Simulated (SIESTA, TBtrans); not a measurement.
# Green-function transport: 1 layer of Cu in W(100), on the host's in-plane sites (relaxed at zero bias, lead layers held), first of a series, part 2 of 2

Aim: the trend of the conductance over a series that starts from 1 layer of Cu in W(100), on the host's in-plane sites (relaxed at zero bias, lead layers held). The current runs along the third cell vector; the first and last atoms are layers of the leads.

SIESTA 5.4.2 and TBtrans 5.4.2; PBE, numerical atomic orbitals (DZP), PseudoDojo norm-conserving files converted to PSML; Green functions with half-infinite leads (the session's first sound run).

So far, conductance (G₀): step 5 (T(E) at 0 V, 14 atoms, case layers 1) 0.455; step 7 (2 layers of Cu in W(100), on the host's in-plane sites as …) 0.284. Also open channels of the lead: step 5 1.35.

In doubt: a PseudoDojo file used here is known to give poor structures and forces (steps 5, 7, 8, 9, 10, 11), which bears on pressures, cells, forces and phonons.

## 8. T(E) at 0 V, 16 atoms, case layers 3

System of this step: 3 layers of Cu in W(100), on the host's in-plane sites as built, then relaxed. The cell holds 16 atoms: 13 W and 3 Cu. Cell: a = 3.180 Å, b = 3.180 Å, c = 24.247 Å, α = 90.0°, β = 90.0°, γ = 90.0°. Regions: left electrode layer, 4 atoms (4 W); scattering region, 8 atoms (5 W and 3 Cu); right electrode layer, 4 atoms (4 W). The structure's axis is c.

Changed here: layers 3. The self-consistent run for this step, of the same form as before, is left out; it ended after 29 cycles.

File TBT.fdf:

```
TS.Voltage 0 eV
TBT.HS DEV.TSHS
%block TBT.k
  16 0 0 0.0
  0 16 0 0.0
  0 0 1 0.0
%endblock TBT.k
%block TBT.Contour.line
  from -1.02 eV to 1.02 eV
  delta 0.04 eV
  method mid-rule
%endblock TBT.Contour.line
TBT.T.Bulk true
TBT.DOS.Gf true
TBT.T.Eig 0
TBT.Elecs.Eta 0.0001 eV
%include DEV.fdf
```

The run is started by

```bash
> OMP_NUM_THREADS=1 mpirun -n 4 tbtrans TBT.fdf > s2.tbt0.out
```

It took 74 s on 4 MPI ranks of Arm Neoverse V2, shared host; peak memory 0.22 GiB.

One spin. Transmission against energy, zero at the Fermi level:

| energy (eV) | transmission |
| --- | --- |
| -1.000 | 0.509 |
| -0.920 | 0.508 |
| -0.880 | 0.468 |
| -0.800 | 0.493 |
| -0.720 | 0.470 |
| -0.640 | 0.452 |
| -0.600 | 0.425 |
| -0.520 | 0.390 |
| -0.440 | 0.320 |
| -0.360 | 0.269 |
| -0.320 | 0.262 |
| -0.240 | 0.253 |
| -0.160 | 0.260 |
| -0.120 | 0.259 |
| -0.040 | 0.267 |
| 0.000 | 0.261 |
| 0.040 | 0.305 |
| 0.120 | 0.239 |
| 0.160 | 0.275 |
| 0.200 | 0.302 |
| 0.240 | 0.278 |
| 0.320 | 0.299 |
| 0.360 | 0.297 |
| 0.440 | 0.262 |
| 0.520 | 0.267 |
| 0.600 | 0.282 |
| 0.640 | 0.268 |
| 0.720 | 0.248 |
| 0.800 | 0.244 |
| 0.880 | 0.254 |
| 0.920 | 0.254 |
| 1.000 | 0.274 |

The conductance is 0.274 G0, 0.60 times that of the case layers 1. Per area that is a resistance of 0.00477 Ω µm², or 3.79 fΩ m² once the contact resistance of the lead's 1.338 channels (thermal mean) is taken off.

## 9. T(E) at 0 V, 16 atoms, case layers 4

System of this step: 4 layers of Cu in W(100), on the host's in-plane sites as built, then relaxed. The cell holds 16 atoms: 12 W and 4 Cu. Cell: a = 3.180 Å, b = 3.180 Å, c = 23.849 Å, α = 90.0°, β = 90.0°, γ = 90.0°. Regions: left electrode layer, 4 atoms (4 W); scattering region, 8 atoms (4 W and 4 Cu); right electrode layer, 4 atoms (4 W). The structure's axis is c.

Changed here: layers 4. The self-consistent run for this step, of the same form as before, is left out; it ended after 39 cycles.

TBT.fdf is that of step 8.

The run is started by

```bash
> OMP_NUM_THREADS=1 mpirun -n 4 tbtrans TBT.fdf > s3.tbt0.out
```

Wall time 74 s (4 MPI ranks); peak memory 0.22 GiB.

One spin. Transmission against energy, zero at the Fermi level:

| energy (eV) | transmission |
| --- | --- |
| -1.000 | 0.454 |
| -0.920 | 0.454 |
| -0.800 | 0.405 |
| -0.720 | 0.420 |
| -0.600 | 0.373 |
| -0.520 | 0.365 |
| -0.440 | 0.326 |
| -0.320 | 0.266 |
| -0.240 | 0.245 |
| -0.160 | 0.192 |
| -0.040 | 0.195 |
| 0.000 | 0.178 |
| 0.040 | 0.175 |
| 0.160 | 0.158 |
| 0.240 | 0.167 |
| 0.320 | 0.141 |
| 0.440 | 0.174 |
| 0.520 | 0.200 |
| 0.600 | 0.206 |
| 0.720 | 0.222 |
| 0.800 | 0.337 |
| 0.920 | 0.353 |
| 1.000 | 0.383 |

The conductance is 0.182 G0, 0.40 times that of the case layers 1. Per area that is a resistance of 0.00716 Ω µm², or 6.18 fΩ m² once the contact resistance of the lead's 1.338 channels (thermal mean) is taken off.

## 10. Transmission at zero bias, 18 atoms, case layers 6

System of this step: 6 layers of Cu in W(100), on the host's in-plane sites as built, then relaxed. The cell holds 18 atoms: 12 W and 6 Cu. Cell: a = 3.180 Å, b = 3.180 Å, c = 26.234 Å, α = 90.0°, β = 90.0°, γ = 90.0°. Regions: left electrode layer, 4 atoms (4 W); scattering region, 10 atoms (4 W and 6 Cu); right electrode layer, 4 atoms (4 W). The structure's axis is c.

Changed here: layers 6. The self-consistent run for this step, of the same form as before, is left out; it ended after 37 cycles.

TBT.fdf is that of step 9.

The run is started by

```bash
> OMP_NUM_THREADS=1 mpirun -n 4 tbtrans TBT.fdf > s4.tbt0.out
```

The job ended after 76 s (4 MPI ranks; peak memory 0.23 GiB).

One spin. Transmission against energy, zero at the Fermi level:

| energy (eV) | transmission |
| --- | --- |
| -1.000 | 0.458 |
| -0.920 | 0.435 |
| -0.880 | 0.407 |
| -0.800 | 0.389 |
| -0.720 | 0.340 |
| -0.640 | 0.316 |
| -0.600 | 0.280 |
| -0.520 | 0.267 |
| -0.440 | 0.275 |
| -0.360 | 0.336 |
| -0.320 | 0.348 |
| -0.240 | 0.331 |
| -0.160 | 0.236 |
| -0.120 | 0.217 |
| -0.040 | 0.227 |
| 0.000 | 0.219 |
| 0.040 | 0.231 |
| 0.080 | 0.246 |
| 0.120 | 0.215 |
| 0.160 | 0.220 |
| 0.240 | 0.204 |
| 0.320 | 0.254 |
| 0.360 | 0.276 |
| 0.440 | 0.253 |
| 0.520 | 0.286 |
| 0.600 | 0.337 |
| 0.640 | 0.315 |
| 0.720 | 0.331 |
| 0.800 | 0.359 |
| 0.880 | 0.383 |
| 0.920 | 0.410 |
| 1.000 | 0.413 |

The conductance is 0.224 G0, 0.49 times that of the case layers 1. Per area that is a resistance of 0.00583 Ω µm², or 4.86 fΩ m² once the contact resistance of the lead's 1.338 channels (thermal mean) is taken off.

## 11. Transmission at zero bias, 20 atoms, case layers 8

System of this step: 8 layers of Cu in W(100), on the host's in-plane sites as built, then relaxed. The cell holds 20 atoms: 12 W and 8 Cu. Cell: a = 3.180 Å, b = 3.180 Å, c = 28.618 Å, α = 90.0°, β = 90.0°, γ = 90.0°. Regions: left electrode layer, 4 atoms (4 W); scattering region, 12 atoms (4 W and 8 Cu); right electrode layer, 4 atoms (4 W). The structure's axis is c.

Changed here: layers 8. The self-consistent run for this step, of the same form as before, is left out; it ended after 74 cycles.

TBT.fdf is that of step 10.

The run is started by

```bash
> OMP_NUM_THREADS=1 mpirun -n 4 tbtrans TBT.fdf > s5.tbt0.out
```

Elapsed: 78 s, on 4 MPI ranks; peak memory 0.25 GiB.

One spin. Table of transmission by energy, zero at the Fermi level:

energy (eV), transmission and a bar from the least value:
```
   -1.000      0.424 ##########################
   -0.920      0.434 ###########################
   -0.840      0.467 ##############################
   -0.800      0.404 #######################
   -0.720      0.383 #####################
   -0.680      0.414 #########################
   -0.600      0.341 #################
   -0.520      0.263 #########
   -0.440      0.234 ######
   -0.320      0.232 #####
   -0.280      0.267 #########
   -0.240      0.235 ######
   -0.160      0.195 ##
   -0.040      0.179 
    0.000      0.188 #
    0.040      0.220 ####
    0.080      0.271 ##########
    0.160      0.214 ####
    0.240      0.180 
    0.320      0.201 ##
    0.440      0.213 ####
    0.520      0.296 ############
    0.560      0.313 ##############
    0.600      0.309 #############
    0.720      0.279 ##########
    0.800      0.374 ####################
    0.920      0.441 ###########################
    1.000      0.457 #############################
```

The conductance is 0.199 G0, 0.44 times that of the case layers 1. Per area that is a resistance of 0.00655 Ω µm², or 5.57 fΩ m² once the contact resistance of the lead's 1.338 channels (thermal mean) is taken off.

## 12. The series together

The series side by side:

| case | conductance (G₀) |
| --- | --- |
| layers 1 | 0.4553 |
| layers 2 | 0.2839 |
| layers 3 | 0.2737 |
| layers 4 | 0.1823 |
| layers 6 | 0.2238 |
| layers 8 | 0.1993 |

The runs together. Transmission against energy, zero at the Fermi level:

| energy (eV) | layers 1 | layers 2 | layers 3 | layers 4 | layers 6 | layers 8 |
| --- | --- | --- | --- | --- | --- | --- |
| -1.000 | 0.822 | 0.673 | 0.509 | 0.454 | 0.458 | 0.424 |
| -0.920 | 0.772 | 0.654 | 0.508 | 0.454 | 0.435 | 0.434 |
| -0.800 | 0.708 | 0.511 | 0.493 | 0.405 | 0.389 | 0.404 |
| -0.680 | 0.588 | 0.418 | 0.466 | 0.418 | 0.332 | 0.414 |
| -0.600 | 0.560 | 0.317 | 0.425 | 0.373 | 0.280 | 0.341 |
| -0.520 | 0.505 | 0.272 | 0.390 | 0.365 | 0.267 | 0.263 |
| -0.400 | 0.456 | 0.314 | 0.282 | 0.296 | 0.289 | 0.212 |
| -0.280 | 0.446 | 0.324 | 0.261 | 0.263 | 0.300 | 0.267 |
| -0.200 | 0.437 | 0.258 | 0.245 | 0.204 | 0.282 | 0.205 |
| -0.120 | 0.439 | 0.225 | 0.259 | 0.189 | 0.217 | 0.187 |
| -0.040 | 0.460 | 0.302 | 0.267 | 0.195 | 0.227 | 0.179 |
| 0.000 | 0.459 | 0.278 | 0.261 | 0.178 | 0.219 | 0.188 |
| 0.120 | 0.427 | 0.274 | 0.239 | 0.152 | 0.215 | 0.242 |
| 0.200 | 0.465 | 0.300 | 0.302 | 0.176 | 0.229 | 0.203 |
| 0.280 | 0.461 | 0.259 | 0.300 | 0.127 | 0.235 | 0.201 |
| 0.400 | 0.500 | 0.293 | 0.276 | 0.164 | 0.259 | 0.219 |
| 0.520 | 0.535 | 0.337 | 0.267 | 0.200 | 0.286 | 0.296 |
| 0.600 | 0.563 | 0.351 | 0.282 | 0.206 | 0.337 | 0.309 |
| 0.680 | 0.600 | 0.323 | 0.256 | 0.190 | 0.327 | 0.249 |
| 0.800 | 0.697 | 0.284 | 0.244 | 0.337 | 0.359 | 0.374 |
| 0.920 | 0.715 | 0.301 | 0.254 | 0.353 | 0.410 | 0.441 |
| 1.000 | 0.771 | 0.351 | 0.274 | 0.383 | 0.413 | 0.457 |

## 13. The series

This step: conductance over a series of junctions (SIESTA post-processed).

The members are gathered to read the trend.

Conductance against layers:

| layers | conductance (G0 = 2e²/h, a cell) |
| --- | --- |
| 1.00 | 0.455 |
| 2.00 | 0.284 |
| 3.00 | 0.274 |
| 4.00 | 0.182 |
| 6.00 | 0.224 |
| 8.00 | 0.199 |

## 14. Summary of results

* conductance, layers 1: 0.455 G₀
* conductance, layers 8: 0.199 G₀
* largest force component left on a free atom in the relaxation shown, at its settings: 0.0782 eV/Å

**Reading.** The conductance goes from 0.455 to 0.199 G0 as the number of layers goes from 1 to 8, not monotonically: its largest value, 0.455 G0, lies at 1 and its least, 0.182 G0, at 4. In the case layers 1 the junction passes 34 % of what the lead's channels allow. In the case layers 6 T(E) doesn't run one way near the Fermi level; it lies from 0.20 to 0.25 within 0.08 eV. The transverse mesh and the energy step were not refined, so the conductance is not shown to be converged. The join to the bulk electrodes is poor in 1 of the transmission runs shown, as the density of states beside them shows, so differences of a few per cent between cases aren't significant. The film keeps the host's in-plane lattice and layer stacking, a strained phase that need not be stable. On a (100) face fcc and bcc stackings are joined by the ratio c/a, 1 for bcc and 1.41 for fcc; the thickest film has 0.77. Spin-orbit coupling is left out. Of the session's 28 records, 17 are not shown: repeated electrode runs and relaxations, cycles of the same form as earlier ones, some side tests of settings, or summaries that rest on unsound runs.

[Logs are printed without paths, hosts, clocks, repeated set-up lines and the standing remarks that a program may print on its own settings, such as how far it seeks lower states.]

[Hosts, paths, dates, database ids (printed as entryN), source tags and the programs' standing remarks are cut or masked in the printed files.]
